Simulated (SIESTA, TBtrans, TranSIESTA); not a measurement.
## Green-function transport: Sb chain with two Si atoms in line (relaxed at zero bias, lead layers held)

Aim: how much does the transmission of Sb chain with two Si atoms in line (relaxed at zero bias, lead layers held) hang on the level of theory, and what does each level cost? The current runs along the third cell vector; the first and last atoms are layers of the leads.

Calculated with SIESTA 5.4.2, TranSIESTA 5.4.2 and TBtrans 5.4.2; PBE, numerical atomic orbitals (DZP), PseudoDojo norm-conserving files converted to PSML; other levels are named step by step, in the first sound run; inputs show where later runs differ.

Report form: the programs' logs are mostly left out.

## (1) Set-up

The cell holds 12 atoms: 10 Sb and 2 Si. Its edges and angles: a = 9.000 Å, b = 9.000 Å, c = 31.873 Å, α = 90.0°, β = 90.0°, γ = 90.0°. Regions: left electrode layer, 3 atoms (3 Sb); scattering region, 6 atoms (4 Sb and 2 Si); right electrode layer, 3 atoms (3 Sb). Vacuum lies along a and b. The structure's axis is c.

## (2) Relaxation with the leads held

The cell was put together by a script, and a conductance hangs on how the channel binds, so the channel relaxes first, in a cell of fixed length. The input lists the atoms that are held; the electrode layers are among them, since they must match the electrode run.

Input file RELAX.fdf:

```
SystemLabel RELAX
NumberOfAtoms 12
NumberOfSpecies 2
%block ChemicalSpeciesLabel
  1 51 Sb
  2 14 Si
%endblock ChemicalSpeciesLabel
LatticeConstant 1.0 Ang
%block LatticeVectors
  9.000000 0.000000 0.000000
  0.000000 9.000000 0.000000
  0.000000 0.000000 31.873000
%endblock LatticeVectors
AtomicCoordinatesFormat Ang
%block AtomicCoordinatesAndAtomicSpecies
  4.500000 4.500000 1.375000 1
  4.500000 4.500000 4.125000 1
  4.500000 4.500000 6.875000 1
  4.500000 4.500000 9.625000 1
  4.500000 4.500000 12.375000 1
  4.500000 4.500000 14.836500 2
  4.500000 4.500000 17.036500 2
  4.500000 4.500000 19.498000 1
  4.500000 4.500000 22.248000 1
  4.500000 4.500000 24.998000 1
  4.500000 4.500000 27.748000 1
  4.500000 4.500000 30.498000 1
%endblock AtomicCoordinatesAndAtomicSpecies
XC.Functional GGA
XC.Authors PBE
PAO.BasisSize DZP
PAO.EnergyShift 0.01 Ry
PAO.SplitNorm 0.15
Mesh.Cutoff 250 Ry
ElectronicTemperature 800 K
Spin non-polarized
MaxSCFIterations 100
SCF.MustConverge false
SCF.DM.Tolerance 0.0002
SCF.H.Tolerance 0.002 eV
SCF.Mixer.Method Pulay
SCF.Mixer.Weight 0.1
SCF.Mixer.History 10
WriteMullikenPop 1
%block kgrid.MonkhorstPack
  1 0 0 0.0
  0 1 0 0.0
  0 0 3 0.0
%endblock kgrid.MonkhorstPack
MD.TypeOfRun Broyden
MD.Steps 40
MD.MaxForceTol 0.05 eV/Ang
MD.MaxDispl 0.15 Ang
Geometry.Must.Converge false
WriteForces true
WriteMDXmol true
%block Geometry.Constraints
  atom [1 -- 3]
  atom [10 -- 12]
%endblock Geometry.Constraints
```

Run with:

```console
> OMP_NUM_THREADS=1 mpirun -n 2 siesta RELAX.fdf > relax.out
```

Elapsed: 65 s, on 2 MPI ranks of Arm Neoverse V2, shared host; peak memory 0.73 GiB.

The steps of the relaxation:

```tsv
step	energy less that of the first step (eV)
1	0.0000
2	-0.0433
3	-0.1164
```

The atoms that moved most (Å):

```tsv
atom	dx	dy	dz	length
Sb9	0.000	0.000	0.116	0.116
Sb4	0.000	0.000	-0.116	0.116
Sb5	0.000	0.000	0.073	0.073
Sb8	0.000	0.000	-0.073	0.073
Si7	0.000	0.000	0.017	0.017
Si6	0.000	0.000	-0.017	0.017
```

The relaxed structure:

```xyz
12
Lattice="9.0000 0.0000 0.0000 0.0000 9.0000 0.0000 0.0000 0.0000 31.8730" Properties=species:S:1:pos:R:3
Sb    4.5000    4.5000    1.3750
Sb    4.5000    4.5000    4.1250
Sb    4.5000    4.5000    6.8750
Sb    4.5000    4.5000    9.5092
Sb    4.5000    4.5000   12.4479
Si    4.5000    4.5000   14.8193
Si    4.5000    4.5000   17.0537
Sb    4.5000    4.5000   19.4251
Sb    4.5000    4.5000   22.3638
Sb    4.5000    4.5000   24.9980
Sb    4.5000    4.5000   27.7480
Sb    4.5000    4.5000   30.4980
```

Numbers from this step:

```
free energy                            : -24950.1005 eV
Fermi energy                           : -4.335 eV
orbitals                               : 206
largest force component on a free atom : 0.03624 eV/Å
geometry steps                         : 4
```

The path lists 3 of the run's 4 geometries; the energy of the last one is missing from the table. From the first geometry to the last the energy changes by -0.143 eV.

## (3) One principal layer of the lead

This step: PBE, numerical atomic orbitals (DZP), PseudoDojo norm-conserving files converted to PSML; periodic bulk run (SIESTA 5.4.2).

System of this step: principal layer of the lead. The cell holds 3 atoms: 3 Sb. Cell: a = 9.000 Å, b = 9.000 Å, c = 8.250 Å, α = 90.0°, β = 90.0°, γ = 90.0°. Vacuum lies along a and b. The structure's axis is c.

First the electrode alone: a periodic run of one principal layer, saved for the self-energies. Its Fermi level is the reference for all that follows.

Input file ELEC.fdf:

```
SystemLabel ELEC
NumberOfAtoms 3
NumberOfSpecies 2
%block ChemicalSpeciesLabel
  1 51 Sb
  2 14 Si
%endblock ChemicalSpeciesLabel
LatticeConstant 1.0 Ang
%block LatticeVectors
  9.000000 0.000000 0.000000
  0.000000 9.000000 0.000000
  0.000000 0.000000 8.250000
%endblock LatticeVectors
AtomicCoordinatesFormat Ang
%block AtomicCoordinatesAndAtomicSpecies
  4.500000 4.500000 1.375000 1
  4.500000 4.500000 4.125000 1
  4.500000 4.500000 6.875000 1
%endblock AtomicCoordinatesAndAtomicSpecies
XC.Functional GGA
XC.Authors PBE
PAO.BasisSize DZP
PAO.EnergyShift 0.01 Ry
PAO.SplitNorm 0.15
Mesh.Cutoff 250 Ry
ElectronicTemperature 300 K
Spin non-polarized
MaxSCFIterations 200
SCF.MustConverge true
SCF.DM.Tolerance 0.0001
SCF.H.Tolerance 0.001 eV
SCF.Mixer.Method Pulay
SCF.Mixer.Weight 0.1
SCF.Mixer.History 10
WriteMullikenPop 1
%block kgrid.MonkhorstPack
  1 0 0 0.0
  0 1 0 0.0
  0 0 38 0.0
%endblock kgrid.MonkhorstPack
Diag.ParallelOverK true
TS.HS.Save true
TS.DE.Save true
```

Run with:

```console
> OMP_NUM_THREADS=1 mpirun -n 2 siesta ELEC.fdf > dzp.lead.out
```

The job ended after 5.9 s (2 MPI ranks; peak memory 0.42 GiB).

This step gave:

| Item | Value |
| --- | --- |
| free energy | -7417.3193 eV |
| Fermi energy | -4.305 eV |
| orbitals | 54 |
| largest coupling past the next principal layer | 0 eV |

SIESTA lists orbital radii in bohr. The longest on the lead's atoms, 6.82 bohr, is 3.61 Å, so two such orbitals overlap up to 7.21 Å; the nearest atoms of layers two apart are 11.00 Å apart. The projectors of the pseudopotentials let the Hamiltonian reach a little farther than the overlap.

A principal layer may touch only the next one. The stored Hamiltonian has no element past the next layer.

## (4) The junction at zero bias, case PBE, DZP

This step: PBE, numerical atomic orbitals (DZP), PseudoDojo norm-conserving files converted to PSML; open system by non-equilibrium Green functions (TranSIESTA 5.4.2).

System of this step: Sb chain with two Si atoms in line as built, then relaxed. The cell holds 12 atoms: 10 Sb and 2 Si. Its edges and angles: a = 9.000 Å, b = 9.000 Å, c = 31.873 Å, α = 90.0°, β = 90.0°, γ = 90.0°. Regions: left electrode layer, 3 atoms (3 Sb); scattering region, 6 atoms (4 Sb and 2 Si); right electrode layer, 3 atoms (3 Sb). Vacuum lies along a and b. The structure's axis is c.

Now the junction itself. A periodic cycle gives a start, then the density is found from Green functions with open boundaries, summed on a complex contour that starts below the deepest valence shell.

Input file DEV.fdf:

```
SystemLabel DEV
NumberOfAtoms 12
NumberOfSpecies 2
%block ChemicalSpeciesLabel
  1 51 Sb
  2 14 Si
%endblock ChemicalSpeciesLabel
LatticeConstant 1.0 Ang
%block LatticeVectors
  9.000000 0.000000 0.000000
  0.000000 9.000000 0.000000
  0.000000 0.000000 31.873000
%endblock LatticeVectors
AtomicCoordinatesFormat Ang
%block AtomicCoordinatesAndAtomicSpecies
  4.500000 4.500000 1.375000 1
  4.500000 4.500000 4.125000 1
  4.500000 4.500000 6.875000 1
  4.500000 4.500000 9.509235 1
  4.500000 4.500000 12.447885 1
  4.500000 4.500000 14.819259 2
  4.500000 4.500000 17.053743 2
  4.500000 4.500000 19.425117 1
  4.500000 4.500000 22.363766 1
  4.500000 4.500000 24.998000 1
  4.500000 4.500000 27.748000 1
  4.500000 4.500000 30.498000 1
%endblock AtomicCoordinatesAndAtomicSpecies
XC.Functional GGA
XC.Authors PBE
PAO.BasisSize DZP
PAO.EnergyShift 0.01 Ry
PAO.SplitNorm 0.15
Mesh.Cutoff 250 Ry
ElectronicTemperature 300 K
Spin non-polarized
MaxSCFIterations 200
SCF.MustConverge true
SCF.DM.Tolerance 0.002
SCF.H.Tolerance 0.03 eV
TS.SCF.DM.Tolerance 0.0001
TS.SCF.H.Tolerance 2.205e-04 Ry
SCF.Mixer.Method Pulay
SCF.Mixer.Weight 0.1
SCF.Mixer.History 10
WriteMullikenPop 1
%block kgrid.MonkhorstPack
  1 0 0 0.0
  0 1 0 0.0
  0 0 5 0.0
%endblock kgrid.MonkhorstPack
%block TS.Elecs
  Left
  Right
%endblock TS.Elecs
%block TS.Elec.Left
  HS ELEC.TSHS
  DM-init bulk
  chemical-potential Left
  semi-inf-direction -A3
  electrode-position 1
  bulk true
  Eta 0.0001 eV
  Out-of-core true
  tbt.Out-of-core false
%endblock TS.Elec.Left
%block TS.Elec.Right
  HS ELEC.TSHS
  DM-init bulk
  chemical-potential Right
  semi-inf-direction +A3
  electrode-position end -1
  bulk true
  Eta 0.0001 eV
  Out-of-core true
  tbt.Out-of-core false
%endblock TS.Elec.Right
%block TS.ChemPots
  Left
  Right
%endblock TS.ChemPots
%block TS.ChemPot.Left
  mu V/2
  contour.eq
    begin
      C-Left
      T-Left
    end
%endblock TS.ChemPot.Left
%block TS.Contour.C-Left
  part circle
  from -50.0 eV + V/2 to -10 kT + V/2
  points 25
  method g-legendre
%endblock TS.Contour.C-Left
%block TS.Contour.T-Left
  part tail
  from prev to inf
  points 10
  method g-fermi
%endblock TS.Contour.T-Left
%block TS.ChemPot.Right
  mu -V/2
  contour.eq
    begin
      C-Right
      T-Right
    end
%endblock TS.ChemPot.Right
%block TS.Contour.C-Right
  part circle
  from -50.0 eV - V/2 to -10 kT - V/2
  points 25
  method g-legendre
%endblock TS.Contour.C-Right
%block TS.Contour.T-Right
  part tail
  from prev to inf
  points 10
  method g-fermi
%endblock TS.Contour.T-Right
TS.Elecs.Neglect.Principal true
TS.Contours.Eq.Pole 2.5 eV
%block TS.Contours.nEq
  neq
%endblock TS.Contours.nEq
%block TS.Contour.nEq.neq
  part line
  from -|V|/2 - 5 kT to |V|/2 + 5 kT
  delta 0.02 eV
  method mid-rule
%endblock TS.Contour.nEq.neq
SaveElectrostaticPotential true
DM.UseSaveDM true
SolutionMethod transiesta
TS.Voltage 0 eV
TS.SCF.dQ.Converge false
TS.Contours.nEq.Eta 0.005 eV
```

Run with:

```console
> OMP_NUM_THREADS=1 mpirun -n 2 siesta DEV.fdf > dzp.scf0.out
```

Run time: 31 s. Hardware: 2 MPI ranks; peak memory 0.72 GiB.

This step gave:

```
orbitals                         : 206
excess charge of the open region : 0.0932 e
```

The open region is not held to a fixed charge; it ends 0.093 electron over neutrality, which can shift levels.

## (5) Transmission at zero bias, case PBE, DZP

This step: PBE, numerical atomic orbitals (DZP), PseudoDojo norm-conserving files converted to PSML; open system by non-equilibrium Green functions (TBtrans 5.4.2).

With the Hamiltonian fixed, the transmission follows on an energy grid along the real axis; no further self-consistency is needed.

Input file TBT.fdf:

```
TS.Voltage 0 eV
%block TBT.k
  1 0 0 0.0
  0 1 0 0.0
  0 0 1 0.0
%endblock TBT.k
%block TBT.Contour.line
  from -2.0125 eV to 2.0125 eV
  delta 0.025 eV
  method mid-rule
%endblock TBT.Contour.line
TBT.T.Bulk true
TBT.DOS.Gf true
TBT.T.Eig 3
TBT.Elecs.Eta 0.0001 eV
TBT.DOS.A true
TBT.Current.Orb true
%include DEV.fdf
```

Run with:

```console
> OMP_NUM_THREADS=1 mpirun -n 2 tbtrans TBT.fdf > dzp.tbt0.out
```

Elapsed: 2.3 s, on 2 MPI ranks; peak memory 0.18 GiB.

Numbers from this step:

```
transmission at the Fermi level : 1.450
open channels of the lead       : 2.999
conductance                     : 1.456 G₀
thermopower                     : -2.518 μV/K
```

One spin. Table of transmission by energy, zero at the Fermi level:

```tsv
energy (eV)	transmission
-2.000	0.712
-1.900	0.703
-1.800	0.694
-1.700	0.685
-1.600	0.702
-1.500	1.23
-1.400	2.37
-1.350	2.64
-1.300	2.58
-1.200	2.29
-1.100	2.20
-1.000	2.30
-0.900	2.49
-0.800	2.60
-0.700	2.47
-0.600	2.18
-0.500	1.89
-0.400	1.66
-0.300	1.52
-0.200	1.45
-0.100	1.42
0.000	1.45
0.100	1.52
0.200	1.65
0.300	1.83
0.400	2.07
0.500	2.32
0.600	2.53
0.700	2.61
0.800	2.53
0.900	2.36
1.000	2.17
1.100	2.01
1.200	1.88
1.300	1.80
1.400	1.75
1.500	1.72
1.600	1.70
1.700	1.67
1.800	1.62
1.900	1.45
2.000	0.976
```

Mulliken DOS an atom, one spin over height of the atomic layer and energy from the Fermi level.

Ten even steps from '_' (0.06 states/eV) to '@' (1.59 states/eV), each cell a mean:
```
::________::
==..____..==
--........--
--........--
--........--
::::....::::
::--::::--::
::--::::--::
::::::::::::
--........--
--........--
--........--
--........--
::::....::::
::==::::==::
::++::::++::
--==::::==--
--========--
++@@@@@@@@++
**==----==**
____________
____________
```
Columns: height of the atomic layer (Å) from 9.51 to 22.4 (not evenly spaced); rows upwards: energy from the Fermi level (eV) from -2 to 2.

One spin. Open channels of the lead against energy, zero at the Fermi level:

energy (eV), open channels of the lead and a bar from the least value:
```
   -2.000       1.00 
   -1.800       1.00 
   -1.600       2.99 ##############################
   -1.400       3.00 ##############################
   -1.200       3.00 ##############################
   -1.000       3.00 ##############################
   -0.800       3.00 ##############################
   -0.600       3.00 ##############################
   -0.400       3.00 ##############################
   -0.200       3.00 ##############################
    0.000       3.00 ##############################
    0.200       3.00 ##############################
    0.400       3.00 ##############################
    0.600       3.00 ##############################
    0.800       3.00 ##############################
    1.000       3.00 ##############################
    1.200       3.00 ##############################
    1.400       3.00 ##############################
    1.600       3.00 ##############################
    1.800       3.00 ##############################
    2.000       1.00
```

One spin; device region. Table of density of states, device by energy, zero at the Fermi level; read off at these points:

```tsv
energy (eV)	density of states, device (states/eV)
-2.00	0.408
-1.90	0.405
-1.80	0.402
-1.70	0.400
-1.60	2.66
-1.50	7.67
-1.42	9.26
-1.40	9.13
-1.30	6.17
-1.20	4.42
-1.10	3.93
-1.00	3.88
-0.90	3.94
-0.80	3.87
-0.70	3.55
-0.60	3.13
-0.50	2.78
-0.40	2.53
-0.30	2.38
-0.20	2.29
-0.10	2.24
0.00	2.24
0.10	2.26
0.20	2.31
0.30	2.40
0.40	2.52
0.50	2.65
0.60	2.77
0.70	2.81
0.80	2.78
0.90	2.69
1.00	2.59
1.10	2.50
1.20	2.43
1.30	2.38
1.40	2.34
1.50	2.32
1.60	2.30
1.70	2.28
1.80	2.22
1.90	2.05
2.00	0.457
```

Table of eigenchannel transmission by energy, zero at the Fermi level:

```tsv
energy (eV)	channel 1	channel 2	channel 3
-2.000	0.712	2.1e-13	2.1e-13
-1.900	0.703	1.2e-12	1.2e-12
-1.800	0.694	1.0e-11	1.0e-11
-1.700	0.685	2.3e-10	2.3e-10
-1.600	0.675	0.0134	0.0134
-1.500	0.666	0.280	0.280
-1.400	0.855	0.855	0.656
-1.300	0.968	0.968	0.646
-1.200	0.826	0.826	0.635
-1.100	0.786	0.786	0.625
-1.000	0.841	0.841	0.615
-0.900	0.941	0.941	0.606
-0.800	1.000	1.000	0.596
-0.700	0.943	0.943	0.588
-0.600	0.801	0.801	0.579
-0.500	0.656	0.656	0.574
-0.400	0.567	0.548	0.548
-0.300	0.562	0.480	0.480
-0.200	0.558	0.444	0.444
-0.100	0.556	0.434	0.434
0.000	0.555	0.447	0.447
0.100	0.556	0.484	0.484
0.200	0.559	0.546	0.546
0.300	0.634	0.634	0.564
0.400	0.748	0.748	0.572
0.500	0.871	0.871	0.581
0.600	0.968	0.968	0.593
0.700	0.999	0.999	0.607
0.800	0.954	0.954	0.625
0.900	0.859	0.859	0.645
1.000	0.752	0.752	0.668
1.100	0.693	0.656	0.656
1.200	0.722	0.580	0.580
1.300	0.753	0.522	0.522
1.400	0.787	0.479	0.479
1.500	0.822	0.447	0.447
1.600	0.857	0.420	0.420
1.700	0.892	0.391	0.391
1.800	0.924	0.346	0.346
1.900	0.953	0.248	0.248
2.000	0.976	6.1e-7	6.1e-7
```

The conductance is 1.46 G0. The largest eigenchannels at the Fermi level pass 0.56, 0.45 and 0.45. By hand: With G0 = 2e²/h = 77.48 µS, G = 1.46 × 77.48 µS = 113 µS, a resistance of 8.87 kΩ. Mott's formula S = −(π²k²T/3e) d ln T/dE has the factor 7.33 µV/K × eV at 300 K; T(−0.05 eV) = 1.431 and T(+0.05 eV) = 1.481 give a slope of 0.342 per eV and S ≈ -2.50 µV/K, against -2.52 from the full integral. The shot noise follows from the channels: F = ΣT(1 − T)/ΣT = 0.741 / 1.45 = 0.51.

## (6) The junction at zero bias, case basis TZP, energy shift 0.002 Ry

This step: PBE, numerical atomic orbitals (TZP), PseudoDojo norm-conserving files converted to PSML; open system by non-equilibrium Green functions (TranSIESTA 5.4.2).

Changed here: basis TZP, energy shift 0.002 Ry. A smaller basis is cheaper as a rule and a larger one more complete; the conductance shows what that is worth. The electrode was run again at this level first.

Changes to DEV.fdf since step 4:

```diff
@@ -30,4 +30,4 @@
 XC.Authors PBE
-PAO.BasisSize DZP
-PAO.EnergyShift 0.01 Ry
+PAO.BasisSize TZP
+PAO.EnergyShift 0.002 Ry
 PAO.SplitNorm 0.15
```

Run with:

```console
> OMP_NUM_THREADS=1 mpirun -n 2 siesta DEV.fdf > long.scf0.out
```

Elapsed: 53 s, on 2 MPI ranks; peak memory 0.87 GiB.

The open region is not held to a fixed charge; it ends 0.022 electron over neutrality, which is small.

## (7) Transmission at zero bias, case basis TZP, energy shift 0.002 Ry

This step: PBE, numerical atomic orbitals (TZP), PseudoDojo norm-conserving files converted to PSML; open system by non-equilibrium Green functions (TBtrans 5.4.2).

TBT.fdf is that of step 5.

Run with:

```console
> OMP_NUM_THREADS=1 mpirun -n 2 tbtrans TBT.fdf > long.tbt0.out
```

Run time: 3.6 s. Hardware: 2 MPI ranks; peak memory 0.18 GiB.

One spin. Transmission against energy, zero at the Fermi level:

energy (eV), transmission and a bar from the least value:
```
   -2.000       0.71 
   -1.900       0.70 
   -1.800       0.69 
   -1.700       0.68 
   -1.600       0.70 
   -1.500       1.22 ########
   -1.400       2.30 #########################
   -1.325       2.64 ##############################
   -1.300       2.60 #############################
   -1.200       2.31 #########################
   -1.100       2.20 #######################
   -1.000       2.28 ########################
   -0.900       2.47 ###########################
   -0.800       2.59 #############################
   -0.700       2.48 ###########################
   -0.600       2.18 #######################
   -0.500       1.88 ##################
   -0.400       1.66 ###############
   -0.300       1.51 #############
   -0.200       1.44 ###########
   -0.100       1.41 ###########
    0.000       1.44 ###########
    0.100       1.51 #############
    0.200       1.63 ##############
    0.300       1.81 #################
    0.400       2.04 #####################
    0.500       2.30 #########################
    0.600       2.51 ############################
    0.700       2.59 #############################
    0.800       2.53 ############################
    0.900       2.36 ##########################
    1.000       2.17 #######################
    1.100       2.01 ####################
    1.200       1.89 ##################
    1.300       1.81 #################
    1.400       1.76 ################
    1.500       1.73 ################
    1.600       1.72 ################
    1.700       1.70 ################
    1.800       1.65 ###############
    1.900       1.49 ############
    2.000       0.98 #####
```

The conductance is 1.44 G0, 0.99 % under that of the case PBE, DZP. The largest eigenchannels at the Fermi level pass 0.54, 0.45 and 0.45.

## (8) Self-consistent junction, 0 V, case basis SZP

This step: PBE, numerical atomic orbitals (SZP), PseudoDojo norm-conserving files converted to PSML; open system by non-equilibrium Green functions (TranSIESTA 5.4.2).

Changed here: basis SZP. A smaller basis is cheaper as a rule and a larger one more complete; the conductance shows what that is worth. The electrode was run again at this level first.

Changes to DEV.fdf since step 6:

```diff
@@ -30,4 +30,4 @@
 XC.Authors PBE
-PAO.BasisSize TZP
-PAO.EnergyShift 0.002 Ry
+PAO.BasisSize SZP
+PAO.EnergyShift 0.01 Ry
 PAO.SplitNorm 0.15
```

Run with:

```console
> OMP_NUM_THREADS=1 mpirun -n 2 siesta DEV.fdf > szp.scf0.out
```

It took 26 s on 2 MPI ranks; peak memory 0.7 GiB.

The open region is not held to a fixed charge; it ends 0.12 electron over neutrality, which is much: levels can be shifted. The largest force on an atom between the electrode layers and over 3 Å from them is 0.97 eV/Å.

[end of part 1 of 2]

[Logs are printed without paths, hosts, clocks, repeated set-up lines and the standing remarks that a program may print on its own settings, such as how far it seeks lower states.]

[Hosts, paths, dates, database ids (printed as entryN), source tags and the programs' standing remarks are cut or masked in the printed files.]
